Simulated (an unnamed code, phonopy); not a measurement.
# Calculated records

```json
{"subject": "Grüneisen parameters and expansion of BiB (hypothetical, F-43m)", "lattice_ang": [[-0.0, 2.7614, 2.7614], [2.7614, 0.0, 2.7614], [2.7614, 2.7614, 0.0]], "atoms": [["B", 1.0, 0.0, 0.0], ["Bi", 0.25, 0.25, 0.25]], "method": "DFT PBE, scalar-relativistic, plane waves, PAW", "program": "unnamed code and phonopy 4.10.0", "settings_of_one_run": "cutoff 420 eV, 12×12×12 k-mesh, Gaussian occupations, smearing width 0.01 eV, 4×4×4 q-mesh", "cost": "16 runs, 20 min in all on 4 threads of Arm Neoverse V2, shared host (the runs of this entry)", "notes": "The structure was built from a prototype and need not be the compound’s stable phase. The program’s warnings: phonon interpolation lacks quadrupole term. The gap is near zero in part of this series and the runs use smearing, so partly filled states at the band edge can make or hide a soft mode on these k-meshes; denser meshes were not tried.", "results": {"volume_expansion_coefficient_at_300_k": "22.68 1e-6/K", "isothermal_bulk_modulus_at_300_k": "68.85 GPa", "c_p_at_300_k": "20.39 J/mol-atom/K", "grueneisen_parameter_at_300_k": "0.989", "mean_mode_grueneisen_parameter_at_300_k": "0.949"}}
```

[Logs are printed without paths, hosts, clocks, repeated set-up lines and the standing remarks that a program may print on its own settings, such as how far it seeks lower states.]

[Hosts, paths, dates, database ids (printed as entryN), source tags and the programs' standing remarks are cut or masked in the printed files.]

[A step with changed settings may run another functional than the one named; its input shows which.]
